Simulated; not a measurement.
# Phonon-limited resistivity of GdPd3 (Pm-3m), part 2 of 4

Wanted: the electron–phonon coupling λ, α²F(ω) and the phonon-limited resistivity of GdPd3 (Pm-3m), on meshes from cheap to dear.

DFT PBEsol, scalar-relativistic, plane waves, PAW, the trivalent lanthanide norm-conserving with 4f in the core.

So far. Step 2 (Relaxing cell and atoms): The largest force is now zero by symmetry and the largest stress component 0.026 GPa, small enough for phonons. The relaxed cell has a = 4.070 Å (conventional setting).

**3. Lattice stability: q 2×2×2, k 4×4×4**

Before any scattering is computed, the phonons show whether the structure is a minimum.

The input, input.yaml:

```yaml
crystal:
  lattice:
    - [4.069815148, 0.0, 0.0]
    - [0.0, 4.069815148, 0.0]
    - [0.0, 0.0, 4.069815148]
  atoms:
    - { symbol: Gd, position: [0.0, 0.0, 0.0] }
    - { symbol: Pd, position: [0.0, 0.5, 0.5] }
    - { symbol: Pd, position: [0.5, 0.0, 0.5] }
    - { symbol: Pd, position: [0.5, 0.5, 0.0] }
kpoints:
  mp_grid: { grid: [4, 4, 4] }
hamiltonian:
  xc: pbesol
  pseudopotentials:
    kind: paw
    paw: { Gd: "pseudopotentials/pbe/nc/lanthanide_3plus/Gd.nc.paw" }
scf:
  occupations: { method: methfessel_paxton, width: 0.2 }
output:
  eigenvalues: true
phonons:
  method: dfpt
  qmesh: [2, 2, 2]
  temperatures: { t_max: 1000, t_step: 50 }
  qpath:
    path:
      - [[0.0, 0.0, 0.0], [0.0, 0.5, 0.0], [0.5, 0.5, 0.0], [0.0, 0.0, 0.0], [0.5, 0.5, 0.5], [0.0, 0.5, 0.0]]
      - [[0.5, 0.5, 0.5], [0.5, 0.5, 0.0]]
    npoints: 10
```

Launch:

```bash
$ dft run input.yaml --threads 4 --pin off --max-ram 10240MiB --backend cpu --events-out ev --progress --plain --runs-dir out
```

Numbers of over 12 decimals in the logs are rounded to 6 here.

The log of the run:

```text
[...]
Crystal: 4 atoms, lattice volume = 67.410 Å³
Basis set: ecut = 707.496042 eV, 2897 PW (Γ), exchange–correlation on 72×72×72 points (8 copies of the dense FFT grid, shifted against one another)
Bands: 39, of which v1, the nominal top of the filled ones, is band 33 counted from 1 (32 counted from 0)
Symmetry: 48 space group operations
k-points: 10 of 64
[...]
SCF iter   1: F=—  HF=-21870.452074 eV  |F-HF|=—  |Δ(HF+E_count)|=         —  Δρ=3.36e-1  dr2=1.27e2  ethr=3.10e-3  ⟨swp⟩=6.7  Hψ=1687  notcnv=0
[...]
SCF iter  12: F=-21853.051510 eV  HF=-21853.051510 eV  |F-HF|=7.28e-12  |Δ(HF+E_count)|=  1.46e-11  S|Δr|=    0.00e0  Δρ=7.70e-8  dr2=4.30e-12  ethr=1.00e-12  ⟨swp⟩=14.5  Hψ=2410  notcnv=0
SCF 1 converged in 12 iterations: F = -21853.051510 eV  dr2 = 4.30e-12
[...]
phonons: the bands overlap, so this run is a metal and interpolates without the dipole-dipole term. If the crystal is really an insulator or semiconductor, its LO-TO splitting is missing
NSCF: frozen V_eff on 10 k-points
[...]
DFPT response loops at q = (0, 0, 0) (fractional): preconditioner auto → Kerker (q_TF=auto, 2.712 Å⁻¹) (partly filled bands, converged f_vac=0.000); β = 1.00, the filter's whole step (`scf.mixing.beta` (0.50) is not read by the response loops under this deck's `scf.mixing.preconditioner`; to damp them name `kerker` or `kerker_dos`, under which they read `scf.mixing.beta`, and type it under 1.00, their step now; both keys bind the ground state too); Broyden in place of MSR1
[...]
SCF converged after 12 iterations
Stability not checked: this state was not tested for a lower state beside it, because cold or Methfessel-Paxton smearing, or corrected tetrahedra, fill the levels in a way that the test cannot read (fill_not_monotonic; see scf.lower_state_search)
Free energy (F): -21853.051510 eV
[...]
Internal energy: -21853.047598 eV  (E = F + TS)
E sigma→0 (E₀):  -21853.050532 eV
Entropy (-TS):   -0.003912 eV (-0.978 meV/atom)
Fermi energy:    18.248394 eV
[...]
--- Band table (eV; the first three rows and the last of 10) ---
  k-point 0: bands = [... 29 lower, 17.8999, 17.8999, 17.8999, 21.6736, 21.6736, 21.7424, 21.7424, 21.7424, ... 2 higher]
  k-point 1: bands = [... 29 lower, 16.9022, 17.0849, 17.9010, 18.7445, 21.0342, 21.0342, 21.2643, 22.7130, ... 2 higher]
  k-point 2: bands = [... 29 lower, 16.3192, 16.4447, 17.0591, 17.9020, 20.1264, 20.1264, 20.8338, 22.5161, ... 2 higher]
  k-point 9: bands = [... 29 lower, 17.5693, 17.5693, 18.5983, 20.2128, 20.2128, 20.2128, 20.6536, 20.6536, ... 2 higher]
--- Phonons (Γ-DFPT): 3 representative perturbations + reference (Σ response iterations 10) ---
  ASR residual: 7.722e-5 → 0.000e0 eV/Å²; symmetrization residual: 5.328e-5 eV/Å²
  ASR residual per site (eV/Å²): 4.51e-5 7.72e-5 7.72e-5 7.72e-5
  Γ frequencies (cm⁻¹): 0.00 0.00 0.00 110.22 110.22 110.22 132.13 132.13 132.13 169.45 169.45 169.45
--- Phonons (arbitrary-q DFPT): 4 irreducible q on the 2×2×2 mesh ---
  q = [0.0000, 0.0000, 0.0000] (star 1, of the zone-centre solve; hermiticity 1.53e-5, symmetrization 1.90e-11): -0.00 0.00 0.00 110.22 110.22 110.22 132.13 132.13 132.13 169.45 169.45 169.45
  q = [0.0000, 0.0000, -0.5000] (star 3, 7 solved perturbations in 171 linear systems a pass and spin channel, the states on 27 of 64 k-point pairs; hermiticity 2.29e-6, symmetrization 4.86e-9): 80.48 80.48 94.24 94.24 117.36 125.54 140.96 141.70 147.76 147.76 148.69 148.69
[...]
sum rule: each row above includes the acoustic sum rule's correction from the zone centre's row sums; it moved no ω² by more than (0.44 cm⁻¹)²
  mesh force constants: q→R imaginary residual 1.38e-17; ASR residual 7.722e-5 → 0.000e0 eV/Å²; symmetrization residual 8.882e-15 eV/Å²
  interpolated dispersion: 62 rows × 12 modes
  density of states and harmonic sums: on the 16×16×16 q-mesh, interpolated from the force constants of a 2×2×2 supercell (no non-analytic term)
  largest difference from the sums on the solved wave vectors: F 8.98e-2 eV, S 1.22e-4 and C_V 3.23e-5 eV/K
  zero-point energy: 0.089168 eV/cell   skipped modes (ω ≤ 0): 3   left out of the sums: 6.10e-5 of the cell's modes: C_V's classical limit lies that fraction below 3 k_B per atom; for a crystal, a wire or a layer, F and S can be off by more, and a phonons.interpolated_qmesh denser along its periods is the remedy for the sampling
```

Run time: 66 s. Hardware: 4 threads of Arm Neoverse V2, shared host; peak memory 0.78 GiB; 4.1 min of CPU time.

This step gave:

* zero point energy: 0.08917 eV/cell
* share of imaginary modes in the plain interpolation between solved wavevectors: 0
* highest frequency, solved or plainly interpolated: 177.7 cm⁻¹
* Debye temperature (second moment): 231 K

Solved on the 2×2×2 mesh alone; all other wavevectors are interpolated. Phonon branches along the path, in cm⁻¹:

| point | branch 1 | branch 2 | branch 3 | branch 4 | branch 9 | branch 10 | branch 11 | branch 12 |
| --- | --- | --- | --- | --- | --- | --- | --- | --- |
| Γ | 0 | 0 | 0 | 110 | 132 | 170 | 170 | 170 |
| halfway | 48 | 48 | 79 | 109 | 134 | 164 | 164 | 164 |
| X | 80 | 80 | 94 | 94 | 148 | 148 | 149 | 149 |
| halfway | 79 | 86 | 93 | 103 | 141 | 148 | 156 | 157 |
| M | 69 | 95 | 95 | 100 | 148 | 157 | 157 | 160 |
| halfway | 58 | 67 | 104 | 106 | 144 | 157 | 161 | 162 |
| Γ | 0 | 0 | 0 | 110 | 132 | 170 | 170 | 170 |
| halfway | 67 | 67 | 100 | 100 | 131 | 162 | 166 | 166 |
| R | 64 | 64 | 74 | 74 | 173 | 178 | 178 | 178 |
| halfway | 79 | 83 | 87 | 93 | 153 | 158 | 167 | 168 |
| X | 80 | 80 | 94 | 94 | 148 | 148 | 149 | 149 |
| jump to R | 64 | 64 | 74 | 74 | 173 | 178 | 178 | 178 |
| halfway | 67 | 86 | 86 | 89 | 164 | 170 | 170 | 171 |
| M | 69 | 95 | 95 | 100 | 148 | 157 | 157 | 160 |

Lowest modes at the softest wavevector of the mesh. Modes at q = (0.500, 0.500, 0.500), with each element's share of the kinetic energy:

| mode | frequency (cm⁻¹) | Gd % | Pd % |
| --- | --- | --- | --- |
| 1 | 63.7 | 0 | 100 |
| 2 | 63.7 | 0 | 100 |
| 3 | 73.8 | 75 | 25 |
| 4 | 73.8 | 75 | 25 |
| 5 | 73.8 | 75 | 25 |
| 6 | 100.7 | 0 | 100 |

Displacements in mode 1 (63.7 cm⁻¹), the largest set to 1, in the home cell:
```
Gd1  0.00  0.00  0.00
Pd2  0.29  0.00  0.00
Pd3  0.00  0.71  0.00
Pd4  0.00  0.00 -1.00
```

Displacements in mode 6 (100.7 cm⁻¹), the largest set to 1, in the home cell:
```
Gd1  0.00  0.00  0.00
Pd2  0.00  1.00  0.09
Pd3 -1.00  0.00  0.06
Pd4 -0.09 -0.06  0.00
```

Among the solved wavevectors the lowest mode, translations apart, is 63.7 cm⁻¹, so these are real on this k mesh.

**4. Resistivity: q 2×2×2, k 4×4×4, scattering 8×8×8**

A first run on coarse meshes.

Edit input.yaml of step 3 so:

```diff
@@ -30 +30,6 @@
     npoints: 10
+  electrical_resistivity:
+    mesh: [8, 8, 8]
+    temperatures: [20.0, 50.0, 77.0, 100.0, 150.0, 200.0, 300.0, 400.0, 600.0, 800.0]
+  superconductivity: { mesh: [8, 8, 8], eliashberg_equations: false }
+  electron_occupations: "off"
```

The log of the run:

```text
[...]
Crystal: 4 atoms, lattice volume = 67.410 Å³
Basis set: ecut = 707.496042 eV, 2897 PW (Γ), exchange–correlation on 72×72×72 points (8 copies of the dense FFT grid, shifted against one another)
Bands: 39, of which v1, the nominal top of the filled ones, is band 33 counted from 1 (32 counted from 0)
Symmetry: 48 space group operations
k-points: 10 of 64
[...]
SCF iter   1: F=—  HF=-21870.452074 eV  |F-HF|=—  |Δ(HF+E_count)|=         —  Δρ=3.36e-1  dr2=1.27e2  ethr=3.10e-3  ⟨swp⟩=6.7  Hψ=1687  notcnv=0
[...]
SCF iter  12: F=-21853.051510 eV  HF=-21853.051510 eV  |F-HF|=7.28e-12  |Δ(HF+E_count)|=  1.46e-11  S|Δr|=    0.00e0  Δρ=7.70e-8  dr2=4.30e-12  ethr=1.00e-12  ⟨swp⟩=14.5  Hψ=2410  notcnv=0
SCF 1 converged in 12 iterations: F = -21853.051510 eV  dr2 = 4.30e-12
[...]
SCF iter   1: F=—  HF=-21870.452074 eV  |F-HF|=—  |Δ(HF+E_count)|=         —  Δρ=3.36e-1  dr2=1.27e2  ethr=3.10e-3  ⟨swp⟩=6.7  Hψ=1687  notcnv=0
[...]
SCF iter  12: F=-21853.051510 eV  HF=-21853.051510 eV  |F-HF|=7.28e-12  |Δ(HF+E_count)|=  1.46e-11  S|Δr|=    0.00e0  Δρ=7.70e-8  dr2=4.29e-12  ethr=1.00e-12  ⟨swp⟩=4.0  Hψ=1167  notcnv=0
SCF 2 converged in 12 iterations: F = -21853.051510 eV  dr2 = 4.29e-12
[...]
SCF converged after 12 iterations
[...]
Free energy (F): -21853.051510 eV
[...]
Internal energy: -21853.047598 eV  (E = F + TS)
E sigma→0 (E₀):  -21853.050532 eV
Entropy (-TS):   -0.003912 eV (-0.978 meV/atom)
Fermi energy:    18.248394 eV
[...]
--- Band table (eV; the first three rows and the last of 10) ---
  k-point 0: bands = [... 29 lower, 17.8999, 17.8999, 17.8999, 21.6736, 21.6736, 21.7424, 21.7424, 21.7424, ... 2 higher]
  k-point 1: bands = [... 29 lower, 16.9022, 17.0849, 17.9010, 18.7445, 21.0342, 21.0342, 21.2643, 22.7130, ... 2 higher]
  k-point 2: bands = [... 29 lower, 16.3192, 16.4447, 17.0591, 17.9020, 20.1264, 20.1264, 20.8338, 22.5161, ... 2 higher]
  k-point 9: bands = [... 29 lower, 17.5693, 17.5693, 18.5983, 20.2128, 20.2128, 20.2128, 20.6536, 20.6536, ... 2 higher]
[...]
ASR residual: 3.853e-5 → 0.000e0 eV/Å²; symmetrization residual: 4.116e-7 eV/Å²
  ASR residual per site (eV/Å²): 3.85e-5 2.05e-5 2.05e-5 2.05e-5
[...]
--- Phonons (arbitrary-q DFPT): 4 irreducible q on the 2×2×2 mesh ---
[...]
interpolated dispersion: 62 rows × 12 modes
[...]
--- Electrical resistivity: potentials and phonons of a 2×2×2 supercell ---
  scattering by harmonic phonons alone, with no dipole-dipole term; scattering by other electrons, impurities, surfaces and spin disorder is left out, and so is spin–orbit coupling
  the resistivity is that of a variational response, whose dependence on the energy is improved iteratively
  at the Fermi level of each mesh (of a tensor a third of its trace):
           mesh   spin    states/(eV spin)  plasma energy (eV)         λ      λ_tr    ħω_log (meV)
          8×8×8                     0.8776              4.6021    0.1877    0.2053          12.098
          4×4×4                     0.5127              4.1862    0.1236    0.1404          12.684
  resistivity on the deck's mesh, µΩ·cm:
     T (K)       trace/3  mesh converged            xx            yy            zz    lowest order   relaxation time
     20.00     2.5687e-2              no     2.5687e-2     2.5687e-2     2.5687e-2       5.3671e-2         2.6607e-2
     50.00     7.7814e-1             yes     7.7814e-1     7.7814e-1     7.7814e-1       9.6885e-1         7.4596e-1
     77.00      1.9823e0              no      1.9823e0      1.9823e0      1.9823e0        2.2639e0          1.8736e0
    100.00      3.0821e0              no      3.0821e0      3.0821e0      3.0821e0        3.4983e0          2.9037e0
    150.00      5.4276e0              no      5.4276e0      5.4276e0      5.4276e0        6.2691e0          5.1090e0
    200.00      7.6480e0              no      7.6480e0      7.6480e0      7.6480e0        8.9578e0          7.1995e0
    300.00      1.1864e1              no      1.1864e1      1.1864e1      1.1864e1        1.3998e1          1.1155e1
    400.00      1.5486e1              no      1.5486e1      1.5486e1      1.5486e1        1.8725e1          1.4527e1
    600.00      2.2260e1              no      2.2260e1      2.2260e1      2.2260e1        2.7682e1          2.0836e1
    800.00      2.8024e1             yes      2.8024e1      2.8024e1      2.8024e1        3.6315e1          2.6219e1
  mean free path at 20 K (of a tensor a third of its trace): 8433 nm by what each carries, 5698 by the Fermi surface alone
  Hall coefficient in a weak field at 20 K (a third of the trace): 1.598e-10 m³/C (how far it moves between the two finest meshes is not known); by each state's relaxation time: 1.425e-10 m³/C; by a constant relaxation time: 1.304e-10 m³/C
[...]
the resistivity times a path that all electrons share, by the Fermi surface of the deck's mesh alone (a third of the trace): 1.464e-15 Ω·m²
  not converged in the mesh (λ; λ_tr; the resistivity at 20 K by 22.21 %; the resistivity at 77 K by 2.06 %; the resistivity at 100 K by 5.77 %; the resistivity at 150 K by 8.93 %; the resistivity at 200 K by 10.38 %; the resistivity at 300 K by 10.85 %; the resistivity at 400 K by 8.44 %; the resistivity at 600 K by 4.08 %): between neighbouring meshes, the two finest first, λ moves by 34.12 %, λ_tr by 31.60 % and the resistivity by up to 22.21 %; an estimate, no bound, puts it up to 9.3e-7 % above the Boltzmann equation's exact value after up to 4 iterations (at most 30 are made, fewer where the estimate is under 1.0e-6 % of each spin channel's own resistivity)
  vibrations of 8 cells: unjudged by the run; compare a larger repeat
  the changes of the potential over all sites missed a rigid shift's by 0.00 % (the site terms' by 0.06 %)
  between the force constants' wavevectors the phonons are obtained by Fourier interpolation alone: phonons.electron_occupations is off
--- Superconductivity: potentials and phonons of a 2×2×2 supercell ---
  pairing by harmonic phonons, in the closed forms alone; spin fluctuations are left out, and so is spin–orbit coupling
           mesh         λ    ħω_log (meV)  μ* declared at (meV)
          8×8×8    0.1877          12.098               13.363
          4×4×4    0.1236          12.684               13.768
  λ by the species' shares of the modes' patterns: Gd 0.0440, Pd 0.1436
  transition temperature on the deck's mesh (K), isotropic and anisotropic, restricted to the Fermi surface (FSR) and over the full bandwidth (FBW), and the last with the density of states resolved in a narrower window:
        μ*   McMillan   Allen–Dynes      iso. FSR      iso. FBW    aniso. FSR    aniso. FBW  narrow window
      0.08      0.000         0.000             -             -             -             -              -
      0.10      0.000         0.000             -             -             -             -              -
      0.12      0.000         0.000             -             -             -             -              -
      0.13      0.000         0.000             -             -             -             -              -
      0.14      0.000         0.000             -             -             -             -              -
      0.16      0.000         0.000             -             -             -             -              -
      0.20          -             -             -             -             -             -              -
  not judged without the Eliashberg equations: between neighbouring meshes, the two finest first, λ moves by 34.12 %
  vibrations of 8 cells: unjudged by the run; compare a larger repeat
[...]
```

Wall time 1.8 min (4 threads); peak memory 1.4 GiB; 6.6 min of CPU time.

Numbers from this step:

| Quantity | Value |
| --- | --- |
| resistivity at 300 K | 11.86 μΩ cm |
| coupling constant λ | 0.1877 |
| density of states at the Fermi level | 0.8776 states/eV a spin and cell |
| log mean phonon energy ħω_log | 12.1 meV |
| transport coupling constant λ_tr | 0.2053, 0.2053, 0.2053 (xx, yy, zz) |
| Drude plasma energy | 4.602, 4.602, 4.602 eV (xx, yy, zz) |
| resistivity times mean free path | 14.64, 14.64, 14.64 × 10⁻¹⁶ Ω m² (xx, yy, zz) |
| second-moment phonon energy ħω₂ | 13.36 meV |

The Eliashberg function α²F has structure finer than the step of the table below, so its rows give means over 0.5 meV, whole bins alone (the curve runs from 0.086 to 21.9 meV). Peaks (meV: height): α²F 8.86: 0.253, 11.79: 0.101, 13.86: 0.163, 15.40: 0.115, 16.44: 0.134, 19.88: 0.143; α²F tr 8.86: 0.259, 11.79: 0.131, 13.86: 0.177, 16.44: 0.131, 19.88: 0.204.

Eliashberg function α²F against phonon energy; means over each step:

| phonon energy (meV) | α²F | α²F tr |
| --- | --- | --- |
| 1.5 | 0 | 0 |
| 2.0 | 3.7e-5 | 0 |
| 2.5 | 1.3e-4 | 3.4e-5 |
| 3.0 | 3.1e-4 | 1.1e-4 |
| 3.5 | 8.9e-4 | 2.9e-4 |
| 4.0 | 0.00197 | 6.6e-4 |
| 4.5 | 0.00306 | 0.00113 |
| 5.0 | 0.00444 | 0.00193 |
| 5.5 | 0.00633 | 0.00317 |
| 6.0 | 0.00832 | 0.00498 |
| 6.5 | 0.0111 | 0.00784 |
| 7.0 | 0.0147 | 0.0121 |
| 7.5 | 0.0185 | 0.0171 |
| 8.0 | 0.0345 | 0.0341 |
| 8.5 | 0.124 | 0.125 |
| 9.0 | 0.164 | 0.173 |
| 9.5 | 0.0800 | 0.0952 |
| 10.0 | 0.0593 | 0.0736 |
| 10.5 | 0.0505 | 0.0622 |
| 11.0 | 0.0637 | 0.0743 |
| 11.5 | 0.0890 | 0.109 |
| 12.0 | 0.0868 | 0.115 |
| 12.5 | 0.0815 | 0.101 |
| 13.0 | 0.111 | 0.127 |
| 13.5 | 0.124 | 0.135 |
| 14.0 | 0.140 | 0.143 |
| 14.5 | 0.133 | 0.120 |
| 15.0 | 0.0809 | 0.0728 |
| 15.5 | 0.105 | 0.0928 |
| 16.0 | 0.0871 | 0.0829 |
| 16.5 | 0.109 | 0.110 |
| 17.0 | 0.0709 | 0.0805 |
| 17.5 | 0.0570 | 0.0714 |
| 18.0 | 0.0367 | 0.0545 |
| 18.5 | 0.0314 | 0.0469 |
| 19.0 | 0.0521 | 0.0738 |
| 19.5 | 0.0964 | 0.136 |
| 20.0 | 0.135 | 0.187 |
| 20.5 | 0.0823 | 0.0958 |
| 21.0 | 0.0322 | 0.0350 |
| 21.5 | 0.0108 | 0.0105 |

Resistivity, by row:

| T (K) | ρ_xx (μΩ cm) | ρ_yy | ρ_zz | ρ by Ziman's lowest order, mean | ρ by relaxation times, mean | within 2 % of the coarser mesh |
| --- | --- | --- | --- | --- | --- | --- |
| 20 | 0.02569 | 0.02569 | 0.02569 | 0.05367 | 0.02661 | no |
| 50 | 0.7781 | 0.7781 | 0.7781 | 0.9689 | 0.746 | yes |
| 77 | 1.982 | 1.982 | 1.982 | 2.264 | 1.874 | no |
| 100 | 3.082 | 3.082 | 3.082 | 3.498 | 2.904 | no |
| 150 | 5.428 | 5.428 | 5.428 | 6.269 | 5.109 | no |
| 200 | 7.648 | 7.648 | 7.648 | 8.958 | 7.199 | no |
| 300 | 11.86 | 11.86 | 11.86 | 14 | 11.15 | no |
| 400 | 15.49 | 15.49 | 15.49 | 18.73 | 14.53 | no |
| 600 | 22.26 | 22.26 | 22.26 | 27.68 | 20.84 | no |
| 800 | 28.02 | 28.02 | 28.02 | 36.32 | 26.22 | yes |

By its own test the run is not converged in the mesh. λ = 0.188 and 11.9 μΩ cm at 300 K. The run's own test puts 11 % between its two finest meshes on the component of the resistivity at 300 K that moves most, so it is not converged. By the run's own test λ moves by 34 % between its two finest scattering meshes.

**5. Electron–phonon run: q 2×2×2, k 6×6×6, scattering 8×8×8**

The next rung changes the k mesh of the density and its response; the phonon self-energy between the q points, now taken in.

Edit input.yaml of step 4 so:

```diff
@@ -11,3 +11,3 @@
 kpoints:
-  mp_grid: { grid: [4, 4, 4] }
+  mp_grid: { grid: [6, 6, 6] }
 hamiltonian:
@@ -33,3 +33,2 @@
     temperatures: [20.0, 50.0, 77.0, 100.0, 150.0, 200.0, 300.0, 400.0, 600.0, 800.0]
-  superconductivity: { mesh: [8, 8, 8], eliashberg_equations: false }
-  electron_occupations: "off"
+  superconductivity: { mesh: [8, 8, 8] }
```

The log of the run:

```text
[...]
Crystal: 4 atoms, lattice volume = 67.410 Å³
Basis set: ecut = 707.496042 eV, 2897 PW (Γ), exchange–correlation on 72×72×72 points (8 copies of the dense FFT grid, shifted against one another)
Bands: 39, of which v1, the nominal top of the filled ones, is band 33 counted from 1 (32 counted from 0)
Symmetry: 48 space group operations
k-points: 20 of 216
[...]
gaps at the Fermi level over the full bandwidth under μ* = 0.1, 0.546 K: 0.104 to 1.133 meV
[...]
not converged in the mesh (λ, the transition temperature): between neighbouring meshes, the two finest first, λ moves by 73.37 % and the anisotropic transition temperature over the full bandwidth at μ* = 0.13 by (not known); converged means that the two finest part by at most 2.00 % and 5.00 %
  vibrations of 8 cells: unjudged by the run; compare a larger repeat
[...]
[key lines of the parts left out:]
SCF converged after 12 iterations
Free energy (F): -21852.991819 eV
Fermi energy:    17.830872 eV
```

The job ended after 4.4 min (4 threads; peak memory 2.8 GiB).

Numbers from this step:

```
zero point energy                                 : 0.09027 eV/cell
highest frequency, solved or plainly interpolated : 179 cm⁻¹
Debye temperature (second moment)                 : 234 K
resistivity at 300 K                              : 9.762 μΩ cm
coupling constant λ                               : 0.4031
density of states at the Fermi level              : 7.341 states/eV a spin and cell
log mean phonon energy ħω_log                     : 9.395 meV
transport coupling constant λ_tr                  : 1.372, 1.372, 1.372 (xx, yy, zz)
Drude plasma energy                               : 4.461, 4.461, 4.461 eV (xx, yy, zz)
resistivity times mean free path                  : 17.2, 17.2, 17.2 × 10⁻¹⁶ Ω m² (xx, yy, zz)
second-moment phonon energy ħω₂                   : 11.48 meV
```

By its own test the run is not converged in the mesh. λ = 0.403 and 9.76 μΩ cm at 300 K, against 0.188 and 11.9 in the run with q 2×2×2, k 4×4×4, scattering 8×8×8 (+114.8 % and -17.7 %). N(E_F) moves by +736.5 % and the coupling-weighted phonon energy by -14.1 %; λ goes as N/ω², which would give +1032.4 % if the matrix elements stayed. The run's own test puts 12 % between its two finest meshes on the component of the resistivity at 300 K that moves most. By the run's own test λ moves by 73 % between its two finest scattering meshes.

[end of part 2 of 4]

[Logs are printed without paths, hosts, clocks, repeated set-up lines and the standing remarks that a program may print on its own settings, such as how far it seeks lower states.]

[Hosts, paths, dates, database ids (printed as entryN), source tags and the programs' standing remarks are cut or masked in the printed files.]
